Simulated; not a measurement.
# BiBr3 monolayer in a perpendicular field, part 3 of 4

Wanted: the out-of-plane response of the BiBr3 monolayer. A positive field points along +c.

Plane-wave DFT, PBEsol-D3(BJ), built-in PAW (the session's first sound run).

So far. Step 8 (Single point, field 0.35 V/Å): The dipole is 0.405 e·Å, and the gap 2.936 eV.

## Step 9: Response, atoms held

This step: plane-wave DFT, PBEsol-D3(BJ), built-in PAW; response to a field along the normal, atoms held.

The dipoles give the slope, and the difference of two potentials shows where the field is screened.

This step gave:

| Quantity | Value |
| --- | --- |
| equivalent conductor thickness p/(ε₀AE) | 4.915 Å |
| distance between the outer atoms | 3.336 Å |

The dipole of the cell by applied field:

```csv
applied field (V/Å),dipole of the cell (e·Å)
-0.200,-0.231
-0.100,-0.116
0.000,0
0.100,0.116
0.200,0.231
0.350,0.405
```

Local field over the applied field, running mean. From the potentials at -0.1 and 0.1 V/Å; running mean over 2.5 Å. Table of local field over applied field by z:

```
z (Å)  local field over applied field
  4.5                           0.999
  5.0                           0.998
  5.5                           0.993
  6.0                           0.979
  6.5                           0.939
  7.0                           0.848
  7.5                           0.704
  8.0                           0.535
  8.5                           0.364
  9.0                           0.223
  9.5                           0.142
 10.0                           0.112
 10.5                           0.101
 11.0                           0.104
 11.5                           0.119
 12.0                           0.161
 12.5                           0.264
 13.0                           0.419
 13.5                           0.592
 14.0                           0.755
 14.5                           0.884
 15.0                           0.956
 15.5                           0.985
 16.0                           0.996
 16.5                           0.999
 17.0                           1.000
```

Electrons, planar mean, per unit field. Table of induced electron density by z:

z (Å), induced electron density (e/Å³ per V/Å) and a bar from the least value:
```
      4.5    0.00000 ##############
      5.0    0.00001 ##############
      5.5    0.00003 ##############
      6.0    0.00009 ###############
      6.5    0.00028 ################
      7.0    0.00084 ##################
      7.5    0.00210 ########################
      8.0    0.00347 ##############################
      8.5    0.00230 #########################
      9.0    0.00098 ###################
      9.5    0.00028 ################
     10.0   -0.00061 ############
     10.5   -0.00038 #############
     11.0    0.00061 #################
     11.5    0.00041 ################
     12.0   -0.00056 ############
     12.5   -0.00127 #########
     13.0   -0.00296 #
     13.5   -0.00316 
     14.0   -0.00160 #######
     14.5   -0.00059 ############
     15.0   -0.00019 #############
     15.5   -0.00006 ##############
     16.0   -0.00002 ##############
     16.5    0.00000 ##############
     17.0    0.00000 ##############
```

The smaller of the gaps on the path and on the k-mesh, counted as 0 under 0.03 eV. The gap stays at 2.94 eV for applied field from -0.2 to 0.35 V/Å.

By hand: between -0.1 and 0.1 V/Å the dipole changes by 0.2314 e·Å, a slope of 1.157 e·Å²/V. A perfect conductor of thickness t has p = ε₀AEt, so t = 180.95 × 1.157 / 42.593 = 4.91 Å (e/ε₀ = 180.95 V·Å, A in Å²).

The induced dipole is that of a conductor 4.91 Å thick.

## Step 10: Relaxing in the field, field 0.1 V/Å

This step: plane-wave DFT, PBEsol-D3(BJ), built-in PAW.

Now the atoms may follow the field. A weak field makes forces of meV/Å to tens of meV/Å, so the force tolerance is set well below the usual one.

input.yaml

```yaml
crystal:
  lattice:
    - [7.0129947366, 0.0, 0.0]
    - [-3.5064973683, 6.0734315985, 0.0]
    - [0.0, 0.0, 21.3358161242]
  atoms:
    - { symbol: Br, position: [0.661080258, 0.0, 0.4218259076] }
    - { symbol: Br, position: [0.0, 0.661080258, 0.4218259076] }
    - { symbol: Br, position: [0.338919742, 0.338919742, 0.4218259076] }
    - { symbol: Bi, position: [0.3333333333, 0.6666666667, 0.5] }
    - { symbol: Bi, position: [0.6666666667, 0.3333333333, 0.5] }
    - { symbol: Br, position: [0.338919742, 0.0, 0.5781740924] }
    - { symbol: Br, position: [0.0, 0.338919742, 0.5781740924] }
    - { symbol: Br, position: [0.661080258, 0.661080258, 0.5781740924] }
kpoints:
  mp_grid: { grid: [6, 6, 1] }
hamiltonian:
  xc: pbesol
  dispersion: d3bj
scf:
  occupations: { method: fermi_dirac, width: 0.05 }
  convergence: { dr2_threshold: 1.0e-10 }
efield:
  axis: 3
  dipole_correction: true
  ramp_position: 0.9484
  ramp_width: 0.1031
  amplitude: 0.1
relax:
  f_tol: 0.001
  max_steps: 60
output:
  write_potential: true
  write_density: true
  volumetric_format: npy
```

On the command line:

```sh
$ dft run input.yaml --threads 4 --pin off --max-ram 12288MiB --backend cpu --events-out ev --progress --plain --runs-dir out
```

Numbers of over 12 decimals in the logs are rounded to 6 here.

Output:

```text
[...]
Crystal: 8 atoms, lattice volume = 908.755 Å³
Basis set: ecut = 420 eV, 17813 PW (Γ), exchange–correlation on 96×96×288 points (8 copies of the dense FFT grid, shifted against one another)
Bands: 44, of which v1, the nominal top of the filled ones, is band 36 counted from 1 (35 counted from 0)
Symmetry: 6 space group operations
k-points: 7 of 36 (time reversal used)
[...]
SCF iter   1: F=—  HF=-40911.186455 eV  |F-HF|=—  |Δ(HF+E_count)|=         —  Δρ=1.37e-2  dr2=4.82e0  ethr=3.10e-3  p=0.121 e·Å  D=2.41e-2 V/Å  ΔV_dip=-0.51 eV  dr2_dipole=1.65e-4  V_vac-E_F(+/−)=5.96/4.63 eV  ⟨swp⟩=13.9  Hψ=1693  notcnv=0
[...]
SCF iter  12: F=-40909.812615 eV  HF=-40909.812615 eV  |F-HF|=2.91e-11  |Δ(HF+E_count)|=  8.73e-11  Δρ=3.11e-8  dr2=2.71e-11  ethr=1.00e-12  p=0.116 e·Å  D=2.30e-2 V/Å  ΔV_dip=-0.49 eV  dr2_dipole=5.41e-13  V_vac-E_F(+/−)=6.17/4.81 eV  ⟨swp⟩=7.0  Hψ=1667  notcnv=0
SCF 1 converged in 12 iterations: F = -40909.812615 eV  dr2 = 2.71e-11
[...]
relax step   1: F+E_penalty+E_count = -40909.81261467 eV  Δ(F+E_penalty+E_count) = +0.000e0 eV  max|allowed force component| = 6.310e-2 eV/Å  Δτ_max = 0.0000 Å  (12 SCF iters, accepted)
[...]
SCF iter   9: F=-40909.812871 eV  HF=-40909.812871 eV  |F-HF|=1.46e-11  |Δ(HF+E_count)|=  1.46e-10  Δρ=2.32e-8  dr2=7.14e-12  ethr=1.00e-12  p=0.125 e·Å  D=2.49e-2 V/Å  ΔV_dip=-0.53 eV  dr2_dipole=9.59e-13  V_vac-E_F(+/−)=6.14/4.83 eV  ⟨swp⟩=7.1  Hψ=1666  notcnv=0
SCF 2 converged in 9 iterations: F = -40909.812871 eV  dr2 = 7.14e-12
[...]
relax step   2: F+E_penalty+E_count = -40909.81287070 eV  Δ(F+E_penalty+E_count) = -2.560e-4 eV  max|allowed force component| = 2.962e-2 eV/Å  Δτ_max = 0.0048 Å  (9 SCF iters, accepted)
SCF iter   1: F=—  HF=-40909.812725 eV  |F-HF|=—  |Δ(HF+E_count)|=         —  Δρ=4.30e-5  dr2=2.06e-4  ethr=2.31e-6  p=0.125 e·Å  D=2.49e-2 V/Å  ΔV_dip=-0.53 eV  dr2_dipole=4.98e-5  V_vac-E_F(+/−)=6.14/4.83 eV  ⟨swp⟩=2.6  Hψ=582  notcnv=0  defer=14
[...]
SCF iter   8: F=-40909.812939 eV  HF=-40909.812939 eV  |F-HF|=2.18e-11  |Δ(HF+E_count)|=  3.64e-11  Δρ=2.83e-8  dr2=6.09e-12  ethr=1.00e-12  p=0.122 e·Å  D=2.43e-2 V/Å  ΔV_dip=-0.52 eV  dr2_dipole=1.10e-14  V_vac-E_F(+/−)=6.15/4.82 eV  ⟨swp⟩=7.0  Hψ=1682  notcnv=0
SCF 3 converged in 8 iterations: F = -40909.812939 eV  dr2 = 6.09e-12
relax step   3: F+E_penalty+E_count = -40909.81293924 eV  Δ(F+E_penalty+E_count) = -6.854e-5 eV  max|allowed force component| = 4.062e-4 eV/Å  Δτ_max = 0.0017 Å  (8 SCF iters, accepted)
[...]
the band table was solved once a step of the walk had ended and its energy, with any forces and stress, was formed, with the checks that follow a solve (1934 applications of the Hamiltonian). They found nothing against the state; the energy, forces and stress were not computed again (output.eigenvalues in the input reference)
[...]
SCF converged after 8 iterations
Free energy (F): -40909.812939 eV
[...]
Internal energy: -40909.812939 eV  (E = F + TS)
E sigma→0 (E₀):  -40909.812939 eV
Fermi energy:    -2.528712 eV
Dipole field:    D = 0.024305 V/Å  (p = 0.122062 e·Å, saw-weighted, corrected)
Work function:   not extracted (applied field tilts the vacuum); planar V_es + V_field profile in the machine report
[...]
--- Forces (eV/Å), atoms counted from 1 ---
  atom   1  Br     0.00017522     0.00000000     0.00015289
  atom   2  Br    -0.00008761     0.00015174     0.00015289
  atom   3  Br    -0.00008761    -0.00015174     0.00015289
  atom   4  Bi     0.00000000     0.00000000    -0.00026086
  atom   5  Bi     0.00000000    -0.00000000    -0.00026086
  atom   6  Br     0.00040620    -0.00000000     0.00002119
  atom   7  Br    -0.00020310     0.00035178     0.00002119
  atom   8  Br    -0.00020310    -0.00035178     0.00002119
  max |Σ_I F_I| component: 5.14e-7 eV/Å
--- Band table (eV; the first three rows and the last of 7) ---
  k-point 0: bands = [... 32 lower, -4.5152, -4.5152, -4.2991, -4.2604, -1.1274, -0.3496, -0.3496, 0.0112, ... 4 higher]
  k-point 1: bands = [... 32 lower, -4.5703, -4.5558, -4.2099, -4.1207, -0.9150, -0.3979, -0.3203, -0.0425, ... 4 higher]
  k-point 2: bands = [... 32 lower, -4.6976, -4.6129, -4.2213, -4.0689, -0.6738, -0.3680, -0.3579, 0.0019, ... 4 higher]
  k-point 6: bands = [... 32 lower, -4.5270, -4.5270, -4.3074, -4.3074, -0.6825, -0.6825, -0.3969, 0.0878, ... 4 higher]
--- Relaxed structure (3 steps of the walk, 3 accepted, 0 SCFs on fresh bases) ---
  F+E_penalty+E_count = -40909.81293924 eV   max|allowed force component| = 4.062e-4 eV/Å
  atoms:
    - { symbol: Br, position: [0.661094, 0, 0.421733] }
    - { symbol: Br, position: [1.1102230246251565e-16, 0.661094, 0.421733] }
    - { symbol: Br, position: [0.338906, 0.338906, 0.421733] }
    - { symbol: Bi, position: [0.333333, 0.666667, 0.500147] }
    - { symbol: Bi, position: [0.666667, 0.333333, 0.500147] }
    - { symbol: Br, position: [0.339316, 0, 0.578169] }
    - { symbol: Br, position: [-2.7755575615628914e-17, 0.339316, 0.578169] }
    - { symbol: Br, position: [0.660684, 0.660684, 0.578169] }
```

Wall time 11 s (4 threads of AMD EPYC 9R14 (Zen 4), shared host); peak memory 1.3 GiB.

Hardly anything moved in the relaxation; the energy changed by under 0.2 meV an atom.

Numbers from this step:

```
gap on the k-mesh       : 2.941 eV
dipole along the normal : 0.1221 e·Å
```

The relaxation took 3 steps and lowered the energy by 3.2e-4 eV; the largest force on the free atoms ends at 4.1e-4 eV/Å.

The dipole is 0.122 e·Å, and the gap on the mesh 2.941 eV.

## Step 11: Relaxing in the field, field -0.1 V/Å

The opposite sign, again from the field-free geometry; the difference of the two cancels what relaxes without a field.

Changes to input.yaml since step 10:

```diff
@@ -27,3 +27,3 @@
   ramp_width: 0.1031
-  amplitude: 0.1
+  amplitude: -0.1
 relax:
```

Output:

```text
[...]
Crystal: 8 atoms, lattice volume = 908.755 Å³
Basis set: ecut = 420 eV, 17813 PW (Γ), exchange–correlation on 96×96×288 points (8 copies of the dense FFT grid, shifted against one another)
Bands: 44, of which v1, the nominal top of the filled ones, is band 36 counted from 1 (35 counted from 0)
Symmetry: 6 space group operations
k-points: 7 of 36 (time reversal used)
[...]
- { symbol: Br, position: [0.660684, 0, 0.421831] }
    - { symbol: Br, position: [5.551115123125783e-17, 0.660684, 0.421831] }
    - { symbol: Br, position: [0.339316, 0.339316, 0.421831] }
    - { symbol: Bi, position: [0.333333, 0.666667, 0.499853] }
    - { symbol: Bi, position: [0.666667, 0.333333, 0.499853] }
    - { symbol: Br, position: [0.338906, 0, 0.578267] }
    - { symbol: Br, position: [2.7755575615628914e-17, 0.338906, 0.578267] }
    - { symbol: Br, position: [0.661094, 0.661094, 0.578267] }
[key lines of the parts left out:]
SCF converged after 8 iterations
Free energy (F): -40909.812939 eV
Fermi energy:    -2.528874 eV
Dipole field:    D = -0.024305 V/Å  (p = -0.122062 e·Å, saw-weighted, corrected)
```

Run time: 11 s. Hardware: 4 threads; peak memory 1.3 GiB.

Hardly anything moved in the relaxation; the energy changed by under 0.2 meV an atom.

This step gave:

```
dipole along the normal : -0.1221 e·Å
```

The relaxation took 3 steps and lowered the energy by 3.2e-4 eV; the largest force on the free atoms ends at 4.1e-4 eV/Å.

The dipole is -0.122 e·Å, and the gap on the mesh 2.941 eV.

## Step 12: Response, atoms relaxed

This step: plane-wave DFT, PBEsol-D3(BJ), built-in PAW; response to a field along the normal, atoms relaxed.

The same analysis on the two relaxed runs holds the ionic part too; their mesh is coarser, so small differences from the held value can come from that.

This step gave:

* equivalent conductor thickness p/(ε₀AE): 5.186 Å
* distance between the outer atoms: 3.338 Å

The dipole of the cell by applied field:

```
applied field (V/Å)  dipole of the cell (e·Å)
            -0.1000                    -0.122
             0.1000                     0.122
```

Local field over the applied field, running mean. From the potentials at -0.1 and 0.1 V/Å; running mean over 2.5 Å. Table of local field over applied field by z:

```csv
z (Å),local field over applied field
4.00,1.000
4.30,1.000
4.74,0.999
5.04,0.998
5.48,0.993
5.78,0.987
6.22,0.963
6.52,0.928
6.82,0.863
7.26,0.722
7.56,0.670
8.00,0.602
8.30,0.551
8.74,0.445
9.04,0.335
9.33,0.174
9.78,-0.0372
10.08,-0.139
10.52,-0.199
10.82,-0.199
11.26,-0.139
11.56,-0.0372
12.00,0.174
12.30,0.335
12.59,0.445
13.04,0.551
13.33,0.602
13.78,0.670
14.08,0.722
14.52,0.863
14.82,0.928
15.11,0.963
15.56,0.987
15.85,0.993
16.30,0.998
16.59,0.999
17.04,1.000
17.34,1.000
```

Electrons, planar mean, per unit field. Table of induced electron density by z:

| z (Å) | induced electron density (e/Å³ per V/Å) |
| --- | --- |
| 4.5 | 2.0e-6 |
| 5.0 | 7.4e-6 |
| 5.5 | 2.7e-5 |
| 6.0 | 9.2e-5 |
| 6.5 | 3.0e-4 |
| 7.0 | 9.4e-4 |
| 7.5 | 0.00266 |
| 8.0 | 0.00590 |
| 8.5 | 0.00444 |
| 9.0 | 3.7e-4 |
| 9.5 | -0.00572 |
| 10.0 | -0.0214 |
| 10.5 | -0.0123 |
| 11.0 | 0.0206 |
| 11.5 | 0.0150 |
| 12.0 | 0.00253 |
| 12.5 | -0.00111 |
| 13.0 | -0.00618 |
| 13.5 | -0.00474 |
| 14.0 | -0.00193 |
| 14.5 | -6.5e-4 |
| 15.0 | -2.0e-4 |
| 15.5 | -6.2e-5 |
| 16.0 | -1.7e-5 |
| 16.5 | -4.9e-6 |
| 17.0 | -1.3e-6 |

The induced dipole is that of a conductor 5.19 Å thick.

## Step 13: With spin-orbit coupling, k-mesh 6×6×1

This step: plane-wave DFT, PBE, fully relativistic PAW with spin-orbit coupling.

Heavy atoms split their bands by spin-orbit coupling, so this run uses fully relativistic files and two-component states.

input.yaml, the sections that differ from step 11:

```yaml
kpoints:
  mp_grid: { grid: [6, 6, 1] }
  band_path:
    path: [[0, 0, 0], [0.5, 0, 0], [0.33333333, 0.33333333, 0], [0, 0, 0]]
    npoints: 16
hamiltonian:
  xc: pbe
  pseudopotentials: { kind: paw_fr }
magnetization:
  noncollinear: true
  spin_orbit: true
scf:
  occupations: { method: fermi_dirac, width: 0.05 }
  convergence: { dr2_threshold: 1.0e-09 }
efield:
  axis: 3
  dipole_correction: true
  ramp_position: 0.97
  ramp_width: 0.06
  amplitude: 0
# crystal, output: as in step 11
# relax: removed
```

Output:

```text
[...]
non-collinear run that drives no moment, with spin-orbit: no starting moment large enough to seed its density (crystal.atoms[].spin), no starting occupations that ask for one, no magnetisation constraint and no magnetic field, so the semilocal B_xc is pinned to zero
Crystal: 8 atoms, lattice volume = 908.755 Å³
Basis set: ecut = 420 eV, 17813 PW (Γ)
Bands: 88, of which v1, the nominal top of the filled ones, is band 72 counted from 1 (71 counted from 0)
Symmetry: 6 space group operations + 6 with time reversal
k-points: 7 of 36 (time reversal used)
Projection manifold: j_resolved (fully-relativistic pseudo-atomic orbitals)
[...]
SCF iter   1: F=—  HF=-41584.638072 eV  |F-HF|=—  |Δ(HF+E_count)|=         —  Δρ=1.36e-2  dr2=4.72e0  dr2_m=0.00e0 (ungated)  ethr=3.10e-3  |M|=0.00e0 ∫|m|=0.00e0 μB  |m|>n=0.0e0 m-floor=0.0e0 τ_xc=0.0e0  β_m=0.30  p=0.000 e·Å  D=1.52e-14 V/Å  ΔV_dip=-0.00 eV  dr2_dipole=7.88e-10  V_vac-E_F(+/−)=5.58/5.58 eV  ⟨swp⟩=11.4  Hψ=3493  notcnv=0  defer=8
[...]
spin=Noncollinear: Resta preconditioning applied to the charge; magnetization (m_x, m_y, m_z) channels mix plain (no charge-response kernel on spin).
SCF iter   2: F=—  HF=-41583.513521 eV  |F-HF|=—  |Δ(HF+E_count)|=    1.12e0  Δρ=7.09e-3  dr2=7.71e-1  dr2_m=0.00e0 (ungated)  ethr=3.10e-3  |M|=0.00e0 ∫|m|=0.00e0 μB  |m|>n=0.0e0 m-floor=0.0e0 τ_xc=0.0e0  β_m=0.39  p=-0.000 e·Å  D=-2.77e-6 V/Å  ΔV_dip=0.00 eV  dr2_dipole=6.03e-9  V_vac-E_F(+/−)=5.85/5.85 eV  ⟨swp⟩=3.0  Hψ=958  notcnv=0  defer=76
[...]
SCF iter  11: F=-41583.366310 eV  HF=-41583.366310 eV  |F-HF|=2.91e-11  |Δ(HF+E_count)|=  6.04e-10  Δρ=7.29e-8  dr2=4.40e-11  dr2_m=0.00e0 (ungated)  ethr=1.39e-12  |M|=0.00e0 ∫|m|=0.00e0 μB  |m|>n=0.0e0 m-floor=0.0e0 τ_xc=0.0e0  p=0.000 e·Å  D=1.19e-10 V/Å  ΔV_dip=-0.00 eV  dr2_dipole=1.72e-14  V_vac-E_F(+/−)=5.81/5.81 eV  ⟨swp⟩=16.0  Hψ=2466  notcnv=0
SCF 1 converged in 11 iterations: F = -41583.366310 eV  dr2 = 4.40e-11
[...]
SCF converged after 11 iterations
Magnetization: |M| = 0.0000 μB,  M = (+0.0000, +0.0000, +0.0000) μB
Absolute magnetization: 0.0000 μB (∫|m|)
  site 0: m = (+0.0000, +0.0000, +0.0000) μB, |m| = 0.0000 μB  (R = 1.18 Å)
  site 1: m = (+0.0000, +0.0000, +0.0000) μB, |m| = 0.0000 μB  (R = 1.18 Å)
  site 2: m = (+0.0000, +0.0000, +0.0000) μB, |m| = 0.0000 μB  (R = 1.18 Å)
  site 3: m = (+0.0000, +0.0000, +0.0000) μB, |m| = 0.0000 μB  (R = 1.18 Å)
  site 4: m = (+0.0000, +0.0000, +0.0000) μB, |m| = 0.0000 μB  (R = 1.18 Å)
  site 5: m = (+0.0000, +0.0000, +0.0000) μB, |m| = 0.0000 μB  (R = 1.18 Å)
  site 6: m = (+0.0000, +0.0000, +0.0000) μB, |m| = 0.0000 μB  (R = 1.18 Å)
  site 7: m = (+0.0000, +0.0000, +0.0000) μB, |m| = 0.0000 μB  (R = 1.18 Å)
Free energy (F): -41583.366310 eV
[...]
Internal energy: -41583.366310 eV  (E = F + TS)
E sigma→0 (E₀):  -41583.366310 eV
Fermi energy:    -2.807867 eV
Dipole field:    D = 0.000000 V/Å  (p = 0.000000 e·Å, saw-weighted, corrected)
Work function:   Φ+ = 5.8093 eV   Φ− = 5.8093 eV
[...]
--- Band table (eV; the first three rows and the last of 7) ---
  k-point 0: bands = [... 68 lower, -4.1504, -4.1504, -4.1420, -4.1420, -1.7929, -1.7929, -0.7449, -0.7449, ... 12 higher]
  k-point 1: bands = [... 68 lower, -4.1170, -4.1170, -3.9924, -3.9924, -1.6689, -1.6689, -0.8113, -0.8113, ... 12 higher]
  k-point 2: bands = [... 68 lower, -4.1256, -4.1256, -3.9461, -3.9461, -1.4639, -1.4639, -0.9883, -0.9883, ... 12 higher]
  k-point 6: bands = [... 68 lower, -4.1944, -4.1944, -4.1347, -4.1347, -1.3280, -1.3280, -1.2282, -1.2282, ... 12 higher]
```

Wall time 2.8 min (4 threads); peak memory 6 GiB.

This step gave:

```
gap on the k-mesh                  : 2.153 eV
dipole along the normal            : 4.16e-7 e·Å
gap along the path                 : 2.152 eV
smallest direct gap along the path : 2.314 eV
ionisation energy, upper face      : 6.947 eV
electron affinity, upper face      : 4.794 eV
gap, the smaller of path and mesh  : 2.152 eV
```

The electronic bands at the labelled points (eV, zero at the Fermi level of the run, which the smearing sets inside the gap):

```csv
point,band 69,band 70,band 71,band 72,band 73,band 74,band 75,band 76
Γ,-1.34,-1.34,-1.33,-1.33,1.01,1.01,2.06,2.06
halfway,-1.30,-1.30,-1.14,-1.14,1.24,1.24,1.92,1.92
M,-1.38,-1.38,-1.15,-1.15,1.47,1.47,1.67,1.67
halfway,-1.38,-1.38,-1.24,-1.24,1.47,1.47,1.63,1.63
K,-1.39,-1.39,-1.33,-1.33,1.48,1.48,1.58,1.58
halfway,-1.30,-1.30,-1.15,-1.15,1.28,1.28,1.87,1.87
Γ,-1.34,-1.34,-1.33,-1.33,1.01,1.01,2.06,2.06
```

The gap is 2.15 eV, with the valence edge 6.95 eV and the conduction edge 4.79 eV under the upper vacuum level.

## Step 14: With spin-orbit coupling, k-mesh 6×6×1, field 0.3 V/Å

The same in a field along the normal.

Changes to input.yaml since step 13:

```diff
@@ -16,5 +16,3 @@
   mp_grid: { grid: [6, 6, 1] }
-  band_path:
-    path: [[0, 0, 0], [0.5, 0, 0], [0.33333333, 0.33333333, 0], [0, 0, 0]]
-    npoints: 16
+  band_path: { path: [[0, 0, 0], [0.12, 0, 0]], npoints: 24 }
 hamiltonian:
@@ -31,5 +29,5 @@
   dipole_correction: true
-  ramp_position: 0.97
-  ramp_width: 0.06
-  amplitude: 0
+  ramp_position: 0.9451
+  ramp_width: 0.1098
+  amplitude: 0.3
 output:
```

Output:

```text
[...]
Crystal: 8 atoms, lattice volume = 908.755 Å³
Basis set: ecut = 420 eV, 17813 PW (Γ)
Bands: 88, of which v1, the nominal top of the filled ones, is band 72 counted from 1 (71 counted from 0)
Symmetry: 6 space group operations + 6 with time reversal
k-points: 7 of 36 (time reversal used)
[...]
k-point 1: bands = [... 68 lower, -4.1250, -4.1141, -3.9990, -3.9892, -1.6756, -1.6683, -0.8157, -0.8135, ... 12 higher]
  k-point 2: bands = [... 68 lower, -4.1345, -4.1207, -3.9502, -3.9467, -1.4712, -1.4631, -0.9938, -0.9894, ... 12 higher]
  k-point 6: bands = [... 68 lower, -4.2046, -4.1863, -4.1362, -4.1362, -1.3340, -1.3288, -1.2315, -1.2315, ... 12 higher]
[key lines of the parts left out:]
SCF converged after 11 iterations
Magnetization: |M| = 0.0000 μB,  M = (+0.0000, +0.0000, +0.0000) μB
Free energy (F): -41583.418809 eV
Fermi energy:    -2.810498 eV
Dipole field:    D = 0.069700 V/Å  (p = 0.350041 e·Å, saw-weighted, corrected)
```

Run time: 1.8 min. Hardware: 4 threads; peak memory 5.2 GiB.

Numbers from this step:

```
gap on the k-mesh                  : 2.151 eV
dipole along the normal            : 0.3500 e·Å
gap along the path                 : 2.236 eV
smallest direct gap along the path : 2.304 eV
gap, the smaller of path and mesh  : 2.151 eV
```

The dipole is 0.350 e·Å, and the gap 2.151 eV.

(Part 3 of 4 ends here.)

[Logs are printed without paths, hosts, clocks, repeated set-up lines and the standing remarks that a program may print on its own settings, such as how far it seeks lower states.]

[Hosts, paths, dates, database ids (printed as entryN), source tags and the programs' standing remarks are cut or masked in the printed files.]

[Maps of the electrostatic potential energy from the program leave out the sawtooth potential of an applied field or a dipole correction, so their vacuum need not be flat; planar profiles and work functions include it.]
